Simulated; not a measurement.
# Ca on Au(100): change of the work function, part 6 of 6

Wanted: Δφ(θ) for Ca/Au(100), starting from the bridge site.

Plane-wave DFT, PBE, built-in PAW.

So far, work function, upper face (eV): step 2 (the clean slab) 5.09; step 5 (adsorbate added, k-mesh 5×5×1, coverage 0.5 ML) 3.12; step 7 (the slab at 0.25 ML, atoms frozen) 2.12; step 8 (the substrate of the 0.25 ML cell alone) 5.18; step 11 (a changed input) 3.12.

### Step 12. A changed input

System of this step: Au(100). The cell holds 4 atoms: 4 Au. Its edges and angles: a = 2.885 Å, b = 2.885 Å, c = 24.120 Å, α = 90.0°, β = 90.0°, γ = 90.0°. Vacuum lies along c.

Another changed input: it repeats the earlier run at 0 ML with scf.eigensolver.kind to davidson, basis.precision to f64, kpoints.mp_grid.grid from [10, 10, 1] to [15, 15, 1], relax.f_tol from 0.02 to 0.001 and relax.max_displacement to 0.05.

input.yaml

```yaml
crystal:
  lattice:
    - [2.8849956672, 0.0, 0.0]
    - [0.0, 2.8849956672, 0.0]
    - [0.0, 0.0, 24.12]
  atoms:
    - { symbol: Au, position: [0.5, 0.5, 0.3731343284] }
    - { symbol: Au, position: [0.0, 0.0, 0.4577114428] }
    - { symbol: Au, position: [0.5, 0.5, 0.5422885572] }
    - { symbol: Au, position: [0.0, 0.0, 0.6268656716] }
kpoints:
  mp_grid: { grid: [15, 15, 1] }
hamiltonian:
  xc: pbe
scf:
  occupations: { method: fermi_dirac, width: 0.1 }
  convergence: { dr2_threshold: 1.0e-08 }
  eigensolver: { kind: davidson }
efield:
  axis: 3
  dipole_correction: true
  ramp_position: 0.97
  ramp_width: 0.06
relax:
  f_tol: 0.001
  max_steps: 60
  constraints: [{ sites: [0, 1] }]
  max_displacement: 0.05
output:
  write_potential: true
  write_density: true
  volumetric_format: npy
basis:
  precision: f64
```

Command:

```sh
dft run input.yaml --threads 4 --pin off --max-ram 12288MiB --backend cpu --events-out ev --progress --plain --runs-dir out
```

Numbers of over 12 decimals in the logs are rounded to 6 here.

Output:

```text
[...]
Crystal: 4 atoms, lattice volume = 200.756 Å³
Basis set: ecut = 420 eV, 3901 PW (Γ), exchange–correlation on 40×40×324 points (8 copies of the dense FFT grid, shifted against one another)
Bands: 46, of which v1, the nominal top of the filled ones, is band 38 counted from 1 (37 counted from 0)
Symmetry: 8 space group operations
k-points: 36 of 225
[...]
SCF iter   1: F=—  HF=-52596.406910 eV  |F-HF|=—  |Δ(HF+E_count)|=         —  Δρ=2.81e-3  dr2=1.71e-1  ethr=1.77e-3  p=0.000 e·Å  D=3.85e-13 V/Å  ΔV_dip=-0.00 eV  dr2_dipole=2.51e-13  V_vac-E_F(+/−)=4.79/4.79 eV  ⟨swp⟩=13.4  Hψ=7456  notcnv=0
[...]
SCF iter   8: F=-52596.391308 eV  HF=-52596.391308 eV  |F-HF|=6.21e-9  |Δ(HF+E_count)|=   2.95e-8  Δρ=9.70e-7  dr2=2.28e-9  ethr=2.45e-11  p=0.000 e·Å  D=2.07e-8 V/Å  ΔV_dip=-0.00 eV  dr2_dipole=5.43e-16  V_vac-E_F(+/−)=5.09/5.09 eV  ⟨swp⟩=3.0  Hψ=3861  notcnv=0
SCF 1 converged in 8 iterations: F = -52596.391308 eV  dr2 = 2.28e-9
[...]
relax step   1: F+E_penalty+E_count = -52596.39130781 eV  Δ(F+E_penalty+E_count) = +0.000e0 eV  max|allowed force component| = 3.285e-1 eV/Å  Δτ_max = 0.0000 Å  (8 SCF iters, accepted)
[...]
SCF iter   7: F=-52596.407491 eV  HF=-52596.407491 eV  |F-HF|=6.37e-9  |Δ(HF+E_count)|=   5.49e-8  Δρ=1.20e-6  dr2=3.50e-9  ethr=1.18e-10  p=-0.001 e·Å  D=-5.40e-4 V/Å  ΔV_dip=0.01 eV  dr2_dipole=3.63e-10  V_vac-E_F(+/−)=5.10/5.09 eV  ⟨swp⟩=3.1  Hψ=3699  notcnv=0
SCF 2 converged in 7 iterations: F = -52596.407491 eV  dr2 = 3.50e-9
[...]
relax step   2: F+E_penalty+E_count = -52596.40749069 eV  Δ(F+E_penalty+E_count) = -1.618e-2 eV  max|allowed force component| = 2.147e-1 eV/Å  Δτ_max = 0.0487 Å  (7 SCF iters, accepted)
SCF iter   1: F=—  HF=-52596.419634 eV  |F-HF|=—  |Δ(HF+E_count)|=         —  Δρ=1.40e-3  dr2=4.35e-3  ethr=5.76e-5  p=-0.001 e·Å  D=-5.38e-4 V/Å  ΔV_dip=0.01 eV  dr2_dipole=5.53e-6  V_vac-E_F(+/−)=5.12/5.10 eV  ⟨swp⟩=4.0  Hψ=4541  notcnv=0
[...]
SCF iter   7: F=-52596.418538 eV  HF=-52596.418538 eV  |F-HF|=4.93e-9  |Δ(HF+E_count)|=   2.71e-8  Δρ=1.17e-6  dr2=2.97e-9  ethr=8.01e-11  p=-0.001 e·Å  D=-1.00e-3 V/Å  ΔV_dip=0.02 eV  dr2_dipole=8.73e-11  V_vac-E_F(+/−)=5.12/5.09 eV  ⟨swp⟩=3.0  Hψ=3844  notcnv=0
SCF 3 converged in 7 iterations: F = -52596.418538 eV  dr2 = 2.97e-9
[...]
relax step   3: F+E_penalty+E_count = -52596.41853838 eV  Δ(F+E_penalty+E_count) = -1.105e-2 eV  max|allowed force component| = 1.255e-1 eV/Å  Δτ_max = 0.0488 Å  (7 SCF iters, accepted)
[...]
relax step   4: F+E_penalty+E_count = -52596.42435817 eV  Δ(F+E_penalty+E_count) = -5.820e-3 eV  max|allowed force component| = 4.622e-2 eV/Å  Δτ_max = 0.0500 Å  (7 SCF iters, accepted)
[...]
relax step   5: F+E_penalty+E_count = -52596.42528014 eV  Δ(F+E_penalty+E_count) = -9.220e-4 eV  max|allowed force component| = 3.897e-3 eV/Å  Δτ_max = 0.0310 Å  (7 SCF iters, accepted)
SCF iter   1: F=—  HF=-52596.425291 eV  |F-HF|=—  |Δ(HF+E_count)|=         —  Δρ=3.17e-5  dr2=2.73e-6  ethr=3.03e-8  p=-0.002 e·Å  D=-1.72e-3 V/Å  ΔV_dip=0.04 eV  dr2_dipole=2.05e-7  V_vac-E_F(+/−)=5.14/5.10 eV  ⟨swp⟩=4.0  Hψ=4080  notcnv=0
[...]
SCF iter   4: F=-52596.425282 eV  HF=-52596.425282 eV  |F-HF|=3.40e-9  |Δ(HF+E_count)|=   1.19e-8  Δρ=1.58e-6  dr2=6.16e-9  ethr=1.47e-10  p=-0.002 e·Å  D=-1.73e-3 V/Å  ΔV_dip=0.04 eV  dr2_dipole=1.42e-10  V_vac-E_F(+/−)=5.14/5.10 eV  ⟨swp⟩=3.1  Hψ=3952  notcnv=0
SCF 6 converged in 4 iterations: F = -52596.425282 eV  dr2 = 6.16e-9
[...]
relax step   6: F+E_penalty+E_count = -52596.42528179 eV  Δ(F+E_penalty+E_count) = -1.649e-6 eV  max|allowed force component| = 4.292e-4 eV/Å  Δτ_max = 0.0010 Å  (4 SCF iters, accepted)
[...]
SCF converged after 4 iterations
Free energy (F): -52596.425282 eV
[...]
Internal energy: -52596.386359 eV  (E = F + TS)
E sigma→0 (E₀):  -52596.405820 eV
Entropy (-TS):   -0.038923 eV (-9.731 meV/atom)
Fermi energy:    3.559881 eV
Dipole field:    D = -0.001714 V/Å  (p = -0.001901 e·Å, saw-weighted, corrected)
Work function:   Φ+ = 5.1382 eV   Φ− = 5.0969 eV
[...]
--- Forces (eV/Å), atoms counted from 1 ---
  atom   1  Au    -0.00000000     0.00000000    -0.30439813
  atom   2  Au     0.00000000     0.00000000     0.30408007
  atom   3  Au     0.00000000    -0.00000000     0.00042919
  atom   4  Au    -0.00000000     0.00000000    -0.00010999
  max |Σ_I F_I| component: 1.15e-6 eV/Å
--- Band table (eV; the first three rows and the last of 36) ---
  k-point 0: bands = [... 34 lower, 1.2931, 1.6962, 1.7914, 1.8634, 1.8634, 3.0956, 4.8492, 8.4410, ... 4 higher]
  k-point 1: bands = [... 34 lower, 1.4237, 1.6149, 1.7380, 1.7551, 1.8946, 3.2934, 5.1216, 8.5082, ... 4 higher]
  k-point 2: bands = [... 34 lower, 1.4582, 1.4995, 1.6456, 1.7327, 1.9066, 3.7566, 5.7916, 8.7000, ... 4 higher]
  k-point 35: bands = [... 34 lower, 2.4069, 2.4856, 5.5270, 6.1554, 7.3980, 8.3123, 8.5908, 9.0743, ... 4 higher]
--- Relaxed structure (6 steps of the walk, 6 accepted, 0 SCFs on fresh bases) ---
  F+E_penalty+E_count = -52596.42528179 eV   max|allowed force component| = 4.292e-4 eV/Å
  atoms:
    - { symbol: Au, position: [0.5, 0.5, 0.373134] }
    - { symbol: Au, position: [0.0, 0.0, 0.457711] }
    - { symbol: Au, position: [0.5, 0.5, 0.546504] }
    - { symbol: Au, position: [1.1968301527047657e-17, 0.0, 0.634234] }
```

The job ended after 63 s (4 threads of Intel Xeon Platinum 8259CL at 2.50GHz (Skylake/Cascade Lake), shared host; peak memory 0.61 GiB).

Relaxation path:

```tsv
step	energy less that of the first step (eV)	largest force component (eV/Å)
1	0.0000	0.3285
2	-0.0162	0.2147
3	-0.0272	0.1255
4	-0.0330	0.0462
5	-0.0340	0.0039
6	-0.0340	0.0004
```

The run keeps the 8 symmetry operations that it works with, so distortions that break them were not tested.

The atoms that moved most (Å):

```tsv
atom	dx	dy	dz	length
Au4	0.000	0.000	0.178	0.178
Au3	0.000	0.000	0.102	0.102
```

The relaxed structure:

```
Au
1.0
     2.88500    0.00000    0.00000
     0.00000    2.88500    0.00000
     0.00000    0.00000   24.12000
Au
4
Direct
  0.50000 0.50000 0.37313
  0.00000 0.00000 0.45771
  0.50000 0.50000 0.54650
  0.00000 0.00000 0.63423
```

Numbers from this step:

```yaml
energy_at_zero_smearing: -52596.4058 eV
work_function_upper_face: 5.138 eV
work_function_lower_face: 5.097 eV
dipole_along_the_normal: -0.001901 e·Å
step_between_the_vacuum_levels: 0.04134 eV
```

```tsv
quantity	this run	earlier run	difference
work function, upper face (eV)	5.138	5.091	0.048
work function, lower face (eV)	5.097	5.046	0.051
dipole along the normal (e·Å)	-0.001901	-0.002054	1.5e-4
```

What moves beyond 0.01 in its unit (for the dipole 0.5 % and 5e-5 e·Å): work function, lower face (+0.051 eV), work function, upper face (+0.0477 eV) and dipole along the normal (+0.000153 e·Å).

### Step 13. Results

```yaml
work_function_of_the_clean_face: 5.09 eV
work_function_at_0p11_ml: 2.85 eV
work_function_at_0p25_ml: 2.12 eV
work_function_at_0p5_ml: 3.12 eV
dipole_per_adsorbate_at_0p11_ml_positive_end_outwards: 4.49 D
step_of_the_potential_from_the_moved_charge_at_0p25_ml_upper_less_lower_side_atoms_held: -3.06 eV
```

In words: Ca lowers the work function of Au(100) at the lowest coverage, by 2.24 eV: the adsorbate layer has its positive end outwards. The dipole per adsorbate falls from 4.49 to 0.89 D as the layer fills. Neighbouring dipoles depolarise each other, and heights and bonding change with coverage too. The work function passes a minimum near 0.25 ML among the coverages run and rises again. The slab has 4 layers, at the tabulated experimental lattice constant, one starting site was run, and quantum-size effects of a slab this thin can reach one or two tenths of an eV.

[Logs are printed without paths, hosts, clocks, repeated set-up lines and the standing remarks that a program may print on its own settings, such as how far it seeks lower states.]

[Hosts, paths, dates, database ids (printed as entryN), source tags and the programs' standing remarks are cut or masked in the printed files.]

[Maps of the electrostatic potential energy from the program leave out the sawtooth potential of an applied field or a dipole correction, so their vacuum need not be flat; planar profiles and work functions include it.]
